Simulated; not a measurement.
# CaTlH3: complex band structure, part 2 of 3

Aim: relax a made-up compound, CaTlH3, and see how good a tunnel barrier it would be. It is built by putting Tl for Rb in the RbCaH3 structure of space group Pm-3m, with the volume rescaled by atomic radii. The parent structure comes from the Materials Project.

r2SCAN DFT, plane waves, PAW files (the session's first sound run).

So far, gap on the k-mesh (eV): step 3 (band edges) 0.936.

The structure was built from a prototype and need not be the compound's stable phase.

## Step 4: Complex bands

This step: r2SCAN DFT, plane waves, PAW files; complex bands by layer matching along the plane's normal.

The same crystal is laid in a cell whose first two vectors span the (110) plane (indices of the standard conventional cell, whose axes can be ordered otherwise than in the bulk input). At fixed energy and wavevector in the plane the solver finds all kz, real and complex. A few wavevectors are listed, (0, 0), (-0.5, 0) and (0, -0.5) in units of the plane's reciprocal vectors; the slowest state needn't be among them.

input.yaml reads:

```yaml
crystal:
  lattice:
    - [4.379775935, 0.0, 0.0]
    - [0.0, 6.193938527, 0.0]
    - [0.0, 3.096969264, 3.096969264]
  atoms:
    - { symbol: Tl, position: [0.0, 0.0, 0.0] }
    - { symbol: Ca, position: [0.5, 0.5, 0.0] }
    - { symbol: H, position: [0.5, 0.0, 0.5] }
    - { symbol: H, position: [0.0, 0.5, 0.0] }
    - { symbol: H, position: [0.5, 0.5, 0.5] }
kpoints:
  mp_grid: { grid: [8, 8, 8] }
scf:
  occupations: { method: fixed }
hamiltonian:
  xc: r2scan
output:
  eigenvalues: true
  transmission:
    leads: [[0, 0]]
    kpoints: [[0.0, 0.0], [-0.5, 0.0], [0.0, -0.5]]
    e_range: [-1.0, 1.94]
    de: 0.06
```

The run is started by

```sh
$ dft run input.yaml --threads 2 --pin off --max-ram 4096MiB --backend cpu --events-out ev --progress --plain --runs-dir out
```

Numbers of over 12 decimals in the logs are rounded to 6 here.

The program printed:

```text
[...]
Crystal: 5 atoms, lattice volume = 84.015 Å³
Basis set: ecut = 500 eV, 2103 PW (Γ), exchange–correlation on 128×192×128 points (64 copies of the dense FFT grid, shifted against one another)
Bands: 18, of which v1, the nominal top of the filled ones, is band 13 counted from 1 (12 counted from 0)
Symmetry: 48 space group operations
[...]
k-points: 35 of 512
[...]
SCF iter   1: F=—  HF=-13328.834708 eV  |F-HF|=—  |Δ(HF+E_count)|=         —  Δρ=6.67e-3  dr2=3.26e-2  dr2_τ=9.60e-3  ethr=1.77e-3  ⟨swp⟩=4.3  Hψ=2750  notcnv=0  defer=94
[...]
SCF iter   6: F=-13328.847952 eV  HF=-13328.847952 eV  |F-HF|=5.31e-9  |Δ(HF+E_count)|=   1.58e-7  Δρ=2.38e-6  dr2=5.25e-9  dr2_τ=1.85e-10  ethr=3.69e-10  ⟨swp⟩=6.7  Hψ=3765  notcnv=0
SCF 1 converged in 6 iterations: F = -13328.847952 eV  dr2 = 5.25e-9
[...]
transmission: 5 of 15 steps passed
transmission: 10 of 15 steps passed
transmission: 15 of 15 steps passed
SCF converged after 6 iterations
Free energy (F): -13328.847952 eV
[...]
Internal energy: -13328.847952 eV  (E = F + TS)
E sigma→0 (E₀):  -13328.847952 eV
Fermi energy:    4.229683 eV
[...]
--- Band table (eV; the first three rows and the last of 35) ---
  k-point 0: bands = [... 9 lower, -2.6213, 2.7112, 2.7112, 3.8092, 7.8034, 7.8034, 7.8034, 10.5242, ... 1 higher]
  k-point 1: bands = [... 9 lower, -2.3854, 2.6195, 2.6272, 3.3923, 7.8277, 7.8753, 8.3173, 10.3549, ... 1 higher]
  k-point 2: bands = [... 9 lower, -1.7328, 2.0351, 2.4142, 3.2098, 8.0381, 8.0461, 8.4478, 10.0016, ... 1 higher]
  k-point 34: bands = [... 9 lower, 0.1114, 3.1437, 3.1437, 3.1437, 5.1656, 5.1656, 5.1656, 10.2668, ... 1 higher]
--- Transmission ---
  basis      : 277 plane waves across, 5 finite elements along
  points     : 3, as listed
  energies   : 50 from -1.000000 to 1.940000 eV about the Fermi level, 0.060000 eV apart; the leads are filled to 0.467956 eV, and channels, transmission and decay are at 0.440000 eV
  crystal 0  : Tl1Ca1H3, at the sites [0, 0], period 3.0970 Å: whole cells are its period
    offset         : up to 0.0000 Å between an atom of the period and one for which it stands
    channels       : 0.000000e0 a spin
    conductance    : none, the energies end too early or step too widely for 300 K: set another output.transmission.e_range or a lower de, or, where they end at an eighth of basis.ecutwfc, a higher one
    slowest decay  : 0.1363 /Å at (-0.5000, 0.0000)
```

The job ended after 48 s (2 threads of Arm Neoverse V2, shared host; peak memory 0.88 GiB; 95 s of CPU time).

Numbers from this step:

```yaml
free_energy: -13328.8480 eV
gap_on_the_k_mesh: 0.9359 eV
level_to_which_the_leads_are_filled: 0.4680 eV from the Fermi level
decay_constant_at_the_filling_level_zone_centre: 0.2355 Å⁻¹
decay_constant_at_the_filling_level_slowest_listed_point: 0.1363 Å⁻¹
```

K parallel (0, 0); values up to 1.5 1/Å, a degenerate pair printed once or twice; energies at which all values exceed this have no row. The Im kz of the slowest decaying states by energy, zero at the highest filled level on the SCF mesh:

| energy (eV) | decay 1 (Å⁻¹) | decay 2 (Å⁻¹) | decay 3 (Å⁻¹) | decay 4 (Å⁻¹) |
| --- | --- | --- | --- | --- |
| -1.000 | 0.137 | 0.489 | 1.03 | 1.09 |
| -0.820 | 0.249 | 0.539 | 1.01 | 1.08 |
| -0.580 | 0.313 | 0.588 | 0.993 | 1.07 |
| -0.400 | 0.0455 | 0.343 | 0.614 | 0.977 |
| -0.220 | 0.134 | 0.365 | 0.634 | 0.961 |
| 0.020 | 0.187 | 0.387 | 0.653 | 0.939 |
| 0.200 | 0.212 | 0.398 | 0.663 | 0.921 |
| 0.380 | 0.230 | 0.407 | 0.670 | 0.903 |
| 0.620 | 0.248 | 0.415 | 0.676 | 0.877 |
| 0.800 | 0.257 | 0.418 | 0.677 | 0.857 |
| 0.980 | 0.264 | 0.420 | 0.676 | 0.836 |
| 1.220 | 0.269 | 0.420 | 0.672 | 0.807 |
| 1.400 | 0.271 | 0.418 | 0.667 | 0.784 |
| 1.580 | 0.271 | 0.415 | 0.659 | 0.759 |
| 1.820 | 0.267 | 0.409 | 0.647 | 0.725 |

K parallel (-0.5, 0); values up to 1.5 1/Å, a degenerate pair printed once or twice; energies at which all values exceed this have no row. Table of Im kz of the slowest decaying states by energy, zero at the highest filled level on the SCF mesh:

| energy (eV) | decay 1 (Å⁻¹) | decay 2 (Å⁻¹) | decay 3 (Å⁻¹) | decay 4 (Å⁻¹) |
| --- | --- | --- | --- | --- |
| -1.000 | 0.0762 | 0.0923 | 0.280 | 0.659 |
| -0.820 | 0.127 | 0.142 | 0.453 | 0.630 |
| -0.580 | 0.163 | 0.167 | 0.570 | 0.588 |
| -0.400 | 0.174 | 0.178 | 0.554 | 0.626 |
| -0.220 | 0.175 | 0.186 | 0.517 | 0.666 |
| 0.020 | 0.0444 | 0.168 | 0.187 | 0.462 |
| 0.200 | 0.133 | 0.158 | 0.181 | 0.416 |
| 0.380 | 0.143 | 0.168 | 0.175 | 0.363 |
| 0.620 | 0.112 | 0.137 | 0.210 | 0.275 |
| 0.800 | 0.0758 | 0.0943 | 0.181 | 0.227 |
| 0.980 | 0.239 | 0.601 | 0.775 | 1.08 |
| 1.220 | 0.249 | 0.584 | 0.780 | 1.07 |
| 1.400 | 0.253 | 0.573 | 0.781 | 1.06 |
| 1.580 | 0.254 | 0.561 | 0.781 | 1.05 |
| 1.820 | 0.251 | 0.547 | 0.778 | 1.02 |

K parallel (-0.5, 0). The Re kz of states that move upwards by energy, zero at the highest filled level on the SCF mesh:

| energy (eV) | channel 1 (Å⁻¹) | channel 2 (Å⁻¹) | channel 3 (Å⁻¹) |
| --- | --- | --- | --- |
| -1.00 | -0.432 | - | - |
| -0.94 | -0.409 | - | - |
| -0.82 | -0.364 | - | - |
| -0.76 | -0.343 | - | - |
| -0.70 | -0.323 | - | - |
| -0.58 | -0.282 | - | - |
| -0.52 | -0.262 | - | - |
| -0.46 | -0.242 | - | - |
| -0.34 | -0.201 | - | - |
| -0.28 | -0.179 | - | - |
| -0.22 | -0.156 | - | - |
| -0.10 | -0.102 | - | - |
| -0.04 | -0.0632 | - | - |
| 0.02 | - | - | - |
| 0.14 | - | - | - |
| 0.20 | - | - | - |
| 0.26 | - | - | - |
| 0.38 | - | - | - |
| 0.44 | - | - | - |
| 0.50 | - | - | - |
| 0.56 | - | - | - |
| 0.68 | - | - | - |
| 0.74 | - | - | - |
| 0.80 | - | - | - |
| 0.92 | - | - | - |
| 0.98 | -0.970 | -0.958 | -0.911 |
| 1.04 | -0.946 | -0.927 | -0.855 |
| 1.16 | -0.912 | -0.883 | -0.779 |
| 1.22 | -0.898 | -0.864 | -0.749 |
| 1.28 | -0.886 | -0.847 | -0.722 |
| 1.40 | -0.863 | -0.815 | -0.674 |
| 1.46 | -0.852 | -0.801 | -0.652 |
| 1.52 | -0.842 | -0.786 | -0.631 |
| 1.64 | -0.823 | -0.759 | -0.592 |
| 1.70 | -0.813 | -0.746 | -0.573 |
| 1.76 | -0.804 | -0.733 | -0.555 |
| 1.88 | -0.787 | -0.708 | -0.521 |
| 1.94 | -0.779 | -0.696 | -0.504 |

K parallel (0, -0.5); values up to 1.5 1/Å, a degenerate pair printed once or twice; energies at which all values exceed this have no row. Im kz of the slowest decaying states against energy, zero at the highest filled level on the SCF mesh:

| energy (eV) | decay 1 (Å⁻¹) | decay 2 (Å⁻¹) | decay 3 (Å⁻¹) | decay 4 (Å⁻¹) |
| --- | --- | --- | --- | --- |
| -1.00 | 0.482 | 1.01 | 1.12 | 1.50 |
| -0.88 | 0.522 | 1.00 | 1.10 | - |
| -0.76 | 0.551 | 0.994 | 1.08 | - |
| -0.64 | 0.573 | 0.984 | 1.07 | - |
| -0.52 | 0.591 | 0.973 | 1.05 | - |
| -0.40 | 0.605 | 0.962 | 1.03 | - |
| -0.28 | 0.617 | 0.951 | 1.01 | - |
| -0.16 | 0.627 | 0.940 | 0.992 | - |
| -0.04 | 0.636 | 0.928 | 0.972 | - |
| 0.02 | 0.0494 | 0.640 | 0.922 | 0.962 |
| 0.08 | 0.0977 | 0.644 | 0.916 | 0.951 |
| 0.20 | 0.152 | 0.651 | 0.904 | 0.930 |
| 0.32 | 0.191 | 0.657 | 0.891 | 0.907 |
| 0.44 | 0.221 | 0.664 | 0.879 | 0.883 |
| 0.50 | 0.234 | 0.668 | 0.870 | 0.872 |
| 0.62 | 0.258 | 0.677 | 0.843 | 0.859 |
| 0.74 | 0.279 | 0.688 | 0.811 | 0.845 |
| 0.86 | 0.298 | 0.711 | 0.766 | 0.830 |
| 0.98 | 0.314 | 0.728 | 0.816 | 1.47 |
| 1.10 | 0.330 | 0.716 | 0.800 | 1.45 |
| 1.22 | 0.344 | 0.704 | 0.785 | 1.43 |
| 1.34 | 0.357 | 0.691 | 0.768 | 1.41 |
| 1.46 | 0.368 | 0.678 | 0.752 | 1.39 |
| 1.58 | 0.379 | 0.664 | 0.734 | 1.38 |
| 1.70 | 0.389 | 0.650 | 0.716 | 1.36 |
| 1.82 | 0.399 | 0.635 | 0.697 | 1.34 |
| 1.94 | 0.407 | 0.619 | 0.677 | 1.32 |

At the listed wavevectors the last open channel is at -0.04 eV and the next at +0.98 eV on the grid. At +0.44 eV, the grid energy nearest the filling level (the middle of the gap on the SCF mesh), the slowest state at the listed wavevectors decays with κ = 0.136 Å⁻¹, its amplitude falling by e over 7.3 Å. Through 1 nm of this crystal that state's transmission falls by exp(−2 × 0.136 Å⁻¹ × 10 Å) = 0.065.

## Step 5: Decay over the two-dimensional zone

The listed points could miss the slowest state, so one energy near mid-gap is solved on a mesh of 12×12.

Edit input.yaml of step 4 so:

```diff
@@ -19,6 +19,2 @@
   eigenvalues: true
-  transmission:
-    leads: [[0, 0]]
-    kpoints: [[0.0, 0.0], [-0.5, 0.0], [0.0, -0.5]]
-    e_range: [-1.0, 1.94]
-    de: 0.06
+  transmission: { leads: [[0, 0]], kmesh: [12, 12], e_range: [0.47, 0.48], de: 0.05 }
```

The program printed:

```text
[...]
Crystal: 5 atoms, lattice volume = 84.015 Å³
Basis set: ecut = 500 eV, 2103 PW (Γ), exchange–correlation on 128×192×128 points (64 copies of the dense FFT grid, shifted against one another)
Bands: 18, of which v1, the nominal top of the filled ones, is band 13 counted from 1 (12 counted from 0)
Symmetry: 48 space group operations
[...]
k-points: 35 of 512
[...]
SCF iter   1: F=—  HF=-13328.834708 eV  |F-HF|=—  |Δ(HF+E_count)|=         —  Δρ=6.67e-3  dr2=3.26e-2  dr2_τ=9.60e-3  ethr=1.77e-3  ⟨swp⟩=4.3  Hψ=2750  notcnv=0  defer=94
[...]
SCF iter   6: F=-13328.847952 eV  HF=-13328.847952 eV  |F-HF|=5.31e-9  |Δ(HF+E_count)|=   1.58e-7  Δρ=2.38e-6  dr2=5.25e-9  dr2_τ=1.85e-10  ethr=3.69e-10  ⟨swp⟩=6.7  Hψ=3765  notcnv=0
SCF 1 converged in 6 iterations: F = -13328.847952 eV  dr2 = 5.25e-9
[...]
transmission: 40 of 245 steps passed
transmission: 60 of 245 steps passed
[...]
transmission: 245 of 245 steps passed
SCF converged after 6 iterations
Free energy (F): -13328.847952 eV
[...]
Internal energy: -13328.847952 eV  (E = F + TS)
E sigma→0 (E₀):  -13328.847952 eV
Fermi energy:    4.229683 eV
[...]
--- Band table (eV; the first three rows and the last of 35) ---
  k-point 0: bands = [... 9 lower, -2.6213, 2.7112, 2.7112, 3.8092, 7.8034, 7.8034, 7.8034, 10.5242, ... 1 higher]
  k-point 1: bands = [... 9 lower, -2.3854, 2.6195, 2.6272, 3.3923, 7.8277, 7.8753, 8.3173, 10.3549, ... 1 higher]
  k-point 2: bands = [... 9 lower, -1.7328, 2.0351, 2.4142, 3.2098, 8.0381, 8.0461, 8.4478, 10.0016, ... 1 higher]
  k-point 34: bands = [... 9 lower, 0.1114, 3.1437, 3.1437, 3.1437, 5.1656, 5.1656, 5.1656, 10.2668, ... 1 higher]
--- Transmission ---
  basis      : 277 plane waves across, 5 finite elements along
  points     : 49, standing for a mesh of 12 x 12
  energies   : 1 from 0.470000 to 0.470000 eV about the Fermi level; the leads are filled to 0.467956 eV, and channels, transmission and decay are at 0.470000 eV
  crystal 0  : Tl1Ca1H3, at the sites [0, 0], period 3.0970 Å: whole cells are its period
[...]
channels       : 0.000000e0 a spin
    conductance    : none, crystal 0 has no channel at the energies, or these end too early or step too widely for 300 K: set another output.transmission.e_range or a lower de, or, where they end at an eighth of basis.ecutwfc, a higher one
    slowest decay  : 0.1328 /Å at (0.5000, 0.0000)
```

It took 92 s on 2 threads; peak memory 0.89 GiB; 3 min of CPU time.

This step gave:

```
least decay constant on the mesh : 0.1328 Å⁻¹
```

Slowest decay constant (1/Å; 0 where a channel is open) over k1 and k2. At 0.4700 eV from the Fermi level.

Ten even steps from '_' (0.133) to '@' (0.423):
```
::--++**%%**--**%%**++--
..--==++####**####++==--
..::--++##@@@@@@##++--::
__..::==**######**==::..
__..::==++======++==::..
__..::======--======::..
__..::==++======++==::..
__..::==**######**==::..
..::--++##@@@@@@##++--::
..--==++####**####++==--
::--++**%%**--**%%**++--
::--**##@@++--++@@##**--
```
Columns: k1 (b1) from -0.5 to 0.417; rows upwards: k2 (b2) from -0.5 to 0.417.

The least value on the mesh is 0.133 Å⁻¹ at +0.47 eV. At that energy the listed points give about 0.133 Å⁻¹ by interpolation, so the mesh holds no clearly slower state.

## Step 6: Band edges at another level, cutoff 1260 eV

This step: r2SCAN DFT, plane waves, norm-conserving files.

The edges again with norm-conserving files, at the same atoms. Against that run the cutoff is 1260 eV against 500.

input.yaml reads:

```yaml
crystal:
  lattice:
    - [4.379775935, 0.0, 0.0]
    - [0.0, 4.379775935, 0.0]
    - [0.0, 0.0, 4.379775935]
  atoms:
    - { symbol: Tl, position: [0.0, 0.0, 0.0] }
    - { symbol: Ca, position: [0.5, 0.5, 0.5] }
    - { symbol: H, position: [0.5, 0.0, 0.5] }
    - { symbol: H, position: [0.5, 0.5, 0.0] }
    - { symbol: H, position: [0.0, 0.5, 0.5] }
kpoints:
  mp_grid: { grid: [6, 6, 6] }
  band_path: { path: [VBM, CBM], npoints: 30 }
scf:
  occupations: { method: fixed }
hamiltonian:
  xc: r2scan
  pseudopotentials: { kind: nc }
output:
  eigenvalues: true
```

The program printed:

```text
[...]
Crystal: 5 atoms, lattice volume = 84.015 Å³
Basis set: ecut = 1260 eV, 8409 PW (Γ)
Bands: 18, of which v1, the nominal top of the filled ones, is band 13 counted from 1 (12 counted from 0)
Symmetry: 48 space group operations
[...]
k-points: 20 of 216
[...]
SCF iter   1: F=—  HF=-3097.592012 eV  |F-HF|=—  |Δ(HF+E_count)|=         —  Δρ=6.42e-2  dr2=5.68e0  dr2_τ=3.95e-1  ethr=3.10e-3  ⟨swp⟩=16.7  Hψ=3326  notcnv=0  defer=64
[...]
SCF iter   8: F=-3095.590000 eV  HF=-3095.590000 eV  |F-HF|=3.98e-8  |Δ(HF+E_count)|=   3.40e-7  Δρ=4.02e-6  dr2=8.73e-9  dr2_τ=1.15e-8  ethr=3.85e-10  ⟨swp⟩=32.7  Hψ=6608  notcnv=0
SCF 1 converged in 8 iterations: F = -3095.590000 eV  dr2 = 8.73e-9
[...]
SCF converged after 8 iterations
Free energy (F): -3095.590000 eV
[...]
Internal energy: -3095.590000 eV  (E = F + TS)
E sigma→0 (E₀):  -3095.590000 eV
Fermi energy:    4.386808 eV
[...]
--- Band table (eV; the first three rows and the last of 20) ---
  k-point 0: bands = [... 9 lower, -2.4632, 2.8717, 2.8717, 3.9651, 7.9664, 7.9664, 7.9664, 10.6817, ... 1 higher]
  k-point 1: bands = [... 9 lower, -2.2537, 2.5631, 2.8898, 3.7402, 7.9669, 7.9669, 8.5509, 10.6902, ... 1 higher]
  k-point 2: bands = [... 9 lower, -1.6823, 1.3844, 2.9271, 4.0885, 7.9461, 7.9461, 9.3705, 10.7076, ... 1 higher]
  k-point 19: bands = [... 9 lower, 0.2657, 3.3027, 3.3027, 3.3027, 5.3286, 5.3286, 5.3286, 10.4271, ... 1 higher]
```

Wall time 28 s (2 threads); peak memory 0.55 GiB; 56 s of CPU time.

Numbers from this step:

```yaml
free_energy: -3095.5900 eV
fermi_energy: 4.387 eV
gap_on_the_k_mesh: 0.9418 eV
gap_on_path: 0.9418 eV, by band count; negative where bands overlap
direct_gap_on_path: 2.026 eV
```

Electronic bands along the path, in eV, zero at the Fermi level (highest filled level under fixed occupations); v1 is the highest filled band, c1 the lowest empty one:

| point | v4 | v3 | v2 | v1 | c1 | c2 | c3 | c4 |
| --- | --- | --- | --- | --- | --- | --- | --- | --- |
| VBM | -5.58 | -3.78 | -1.44 | 0.00 | 3.54 | 3.54 | 5.27 | 6.33 |
| halfway | -4.93 | -2.77 | -1.28 | -1.16 | 1.94 | 2.98 | 4.26 | 6.09 |
| CBM | -4.12 | -1.08 | -1.08 | -1.08 | 0.94 | 0.94 | 0.94 | 6.04 |

The electronic bands as a text plot (rows in eV, shown from -5.6 to 6.0 only; labels by their first letter):

```
    5.8 |            +++++++++  ++++                            +
    5.3 |++++++++            +++
    4.8 |        ++++++  ++++   ++
    4.4 |          ++++++++       ++++
    3.9 |     +++++        +++        ++++
    3.4 |++++++++++           ++++++      ++
    2.9 |          ++++++++         ++++    +++
    2.4 |                  +++++++      +++++  ++++
    1.9 |                         ++++++++   ++++++++++
    1.4 |                                 ++++++++++++++++
    1.0 |                                          ++++++++++++++
    0.5 |
    0.0 |********
   -0.5 |        **********
   -1.0 |                  ***********    ***********************
   -1.5 |***************************************************
   -1.9 |                                    ******
   -2.4 |                             *******
   -2.9 |                     ********
   -3.4 |          ***********
   -3.9 |**********                                           ***
   -4.4 |                                    *****************
   -4.9 |                       *************
   -5.3 |***********************
         V                                                      C
```

The searched edges give 0.942 eV, as on the mesh.

(Part 2 of 3 ends here.)

[Logs are printed without paths, hosts, clocks, repeated set-up lines and the standing remarks that a program may print on its own settings, such as how far it seeks lower states.]

[Hosts, paths, dates, database ids (printed as entryN), source tags and the programs' standing remarks are cut or masked in the printed files.]
